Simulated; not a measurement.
# Simulated STM of H-type CrSe2, 2 layers, 3R stacking, part 2 of 2

Wanted: filled- and empty-state images of H-type CrSe2, 2 layers, 3R stacking.

Plane-wave DFT, PBE-D4, built-in PAW (the session's first sound run).

So far. Step 2 (Relaxing the slab): The lattice constant a goes from 3.210 to 3.168 Å.

## (3) Images and spectra (continued)

Band density in the ca plane at fractional y = 0.667, with atoms of Se and Cr within 0.2 Å of it.

Ten steps, logarithmic in the rise over the least value, from '0' (-0.1 Å⁻³) to '9' (2.1 Å⁻³), each cell a mean:
```
33333333333333333444444555444444344444444444
33333333333333333444444555444444344444444444
33333333333333334444444455444444444444444554
33333333333333344455555444455554444444455775
33333333333333344554244444453355443344468997
33333333333333344554044444452255443344468997
33333333333333344455555444455555444444456775
33333333333333334444454455444444444444445554
```
Columns run along c (16.0 Å, from fractional 0.05 to 0.66 of the cell), rows up along a (3.2 Å). Atoms in or near the plane, at fractional coordinates: Se at (0.32, 0.33), Se at (0.44, 0.33), Cr at (0.62, 0.33).

Band density in the ca plane at fractional y = 0.667, with atoms of Se and Cr within 0.2 Å of it.

Ten even steps from '0' (-0.2 Å⁻³) to '9' (3.1 Å⁻³), each cell a mean:
```
00000000000000000000000111000000000001100000
00000000000000000000000111000000000011100000
00000000000000000000111111111000000000111111
00000000000000000011111000111111000000011221
00000000000000000110001000110011000000014973
00000000000000000110001000010011000000014983
00000000000000000011111000111111000000012331
00000000000000000001111111111100000000111111
```
Columns run along c (16.0 Å, from fractional 0.05 to 0.66 of the cell), rows up along a (3.2 Å). Atoms in or near the plane, at fractional coordinates: Se at (0.32, 0.33), Se at (0.44, 0.33), Cr at (0.62, 0.33).

Over the biases and setpoints the corrugation runs from 0.0078 to 0.96 Å.

## (4) Varying the input

A run with a changed input: it repeats the earlier run that gave the images with kpoints.mp_grid.grid from [24, 24, 1] to [6, 6, 1]; its output block differs too.

Input file input.yaml:

```yaml
crystal:
  lattice:
    - [3.1675120396, 0.0, 0.0]
    - [-1.5837560198, 2.7431458931, 0.0]
    - [0.0, 0.0, 26.3772569493]
  atoms:
    - { symbol: Se, position: [0.3333333333, 0.6666666667, 0.3222473063] }
    - { symbol: Cr, position: [0.0, 0.0, 0.3818930528] }
    - { symbol: Se, position: [0.3333333333, 0.6666666667, 0.4413798223] }
    - { symbol: Se, position: [0.6666666667, 0.3333333333, 0.5586037755] }
    - { symbol: Cr, position: [0.3333333333, 0.6666666667, 0.6181579723] }
    - { symbol: Se, position: [0.6666666667, 0.3333333333, 0.6777526937] }
kpoints:
  mp_grid: { grid: [6, 6, 1] }
hamiltonian:
  xc: pbe
  dispersion: d4
scf:
  occupations: { method: fermi_dirac, width: 0.05 }
  convergence: { dr2_threshold: 1.0e-09 }
  n_extra_bands: 13
efield:
  axis: 3
  dipole_correction: true
  ramp_position: 0.97
  ramp_width: 0.06
output:
  band_densities: [{ e_range: [-2.0, 0] }, { e_range: [0, 2.0] }]
  write_potential: true
  write_density: true
  volumetric_format: npy
```

Command:

```sh
> dft run input.yaml --threads 2 --pin off --max-ram 3072MiB --backend cpu --events-out ev --progress --plain --runs-dir out
```

The job ended after 2 s (2 threads of AMD EPYC 9R45, shared host; peak memory 0.56 GiB; 3.8 s of CPU time).

| quantity | this run | earlier run | difference |
| --- | --- | --- | --- |
| dipole along the normal (e·Å) | 0.002747 | 0.002755 | -7.8e-6 |
| decay constant at -2 V (Å⁻¹) | 1.301 | 1.298 | 0.0033 |
| corrugation at -2 V, setpoint from 3 Å (Å) | 0.3141 | 0.3146 | -4.8e-4 |
| decay constant at +2 V (Å⁻¹) | 1.078 | 1.075 | 0.0036 |
| corrugation at +2 V, setpoint from 3 Å (Å) | 0.07030 | 0.06300 | 0.0073 |

What moves beyond 0.01 in its unit (for the dipole 0.5 % and 5e-5 e·Å, for corrugations under 0.1 Å a tenth of their size): corrugation at +2 V, setpoint from 3 Å (+0.0073 Å).

The change shows in the results, which are not taken further.

## (5) A changed input

An input spoilt on purpose, to show how the run answers: it repeats the earlier run that gave the images with efield.ramp_position from 0.97 to 0.475, and scf.max_iter set to 50; its output block differs too.

Changes to input.yaml since step 4:

```diff
@@ -13,3 +13,3 @@
 kpoints:
-  mp_grid: { grid: [6, 6, 1] }
+  mp_grid: { grid: [24, 24, 1] }
 hamiltonian:
@@ -21,2 +21,3 @@
   n_extra_bands: 13
+  max_iter: 50
 efield:
@@ -24,3 +25,3 @@
   dipole_correction: true
-  ramp_position: 0.97
+  ramp_position: 0.475
   ramp_width: 0.06
```

Run time: 52 s. Hardware: 2 threads; peak memory 1.1 GiB.

| quantity | this run | earlier run | difference |
| --- | --- | --- | --- |
| dipole along the normal (e·Å) | -0.3775 | 0.002755 | -0.38 |

It moves by -0.38 e·Å.

With the ramp this near the atoms the program warns of density in it; these numbers are not the system's.

## (6) Outcome

```json
{"filled states, sample bias -0.8 V, setpoint the mean density at 3 Å": "corrugation 0.96 Å, highest 1.8 Å off the nearest upper atom (Se)", "filled states, sample bias -0.8 V, setpoint the mean density at 5 Å": "corrugation 0.22 Å, highest 1.8 Å off the nearest upper atom (Se)", "filled states, sample bias -2 V, setpoint the mean density at 3 Å": "corrugation 0.31 Å, highest over Se", "filled states, sample bias -2 V, setpoint the mean density at 5 Å": "corrugation 0.045 Å, highest over Se", "filled states, sample bias -3 V, setpoint the mean density at 3 Å": "corrugation 0.37 Å, highest over Se", "filled states, sample bias -3 V, setpoint the mean density at 5 Å": "corrugation 0.060 Å, highest over Se", "empty states, sample bias +0.8 V, setpoint the mean density at 3 Å": "corrugation 0.049 Å, highest 1.8 Å off the nearest upper atom (Se)", "empty states, sample bias +0.8 V, setpoint the mean density at 5 Å": "corrugation 0.018 Å, highest 1.8 Å off the nearest upper atom (Se)", "empty states, sample bias +2 V, setpoint the mean density at 3 Å": "corrugation 0.063 Å, highest 1.8 Å off the nearest upper atom (Se)", "empty states, sample bias +2 V, setpoint the mean density at 5 Å": "corrugation 0.0078 Å, too flat to name a site", "empty states, sample bias +3 V, setpoint the mean density at 3 Å": "corrugation 0.19 Å, highest over Se", "empty states, sample bias +3 V, setpoint the mean density at 5 Å": "corrugation 0.054 Å, highest over Se"}
```

The bright spots lie over a site between the upper atoms or, by bias and height, over Se in the filled states and over a site between the upper atoms or, by bias and height, over Se in the empty states, with corrugations from 0.0078 to 0.96 Å. Between 3 and 5 Å the density falls as exp(−2κz) with κ from 1.07 to 1.41 Å⁻¹, so the current drops by a factor of 8.5 to 17 per ångström. Biases count from the Fermi level of the run, which lies in the gap, so windows that don't reach a band edge give no image. The Tersoff-Hamann model takes an s-wave tip and leaves out forces between tip and sample. The main runs have no spin polarisation; a magnetic state could lie lower and would change these results. Spin-orbit coupling is left out.

[Logs are printed without paths, hosts, clocks, repeated set-up lines and the standing remarks that a program may print on its own settings, such as how far it seeks lower states.]

[Hosts, paths, dates, database ids (printed as entryN), source tags and the programs' standing remarks are cut or masked in the printed files.]
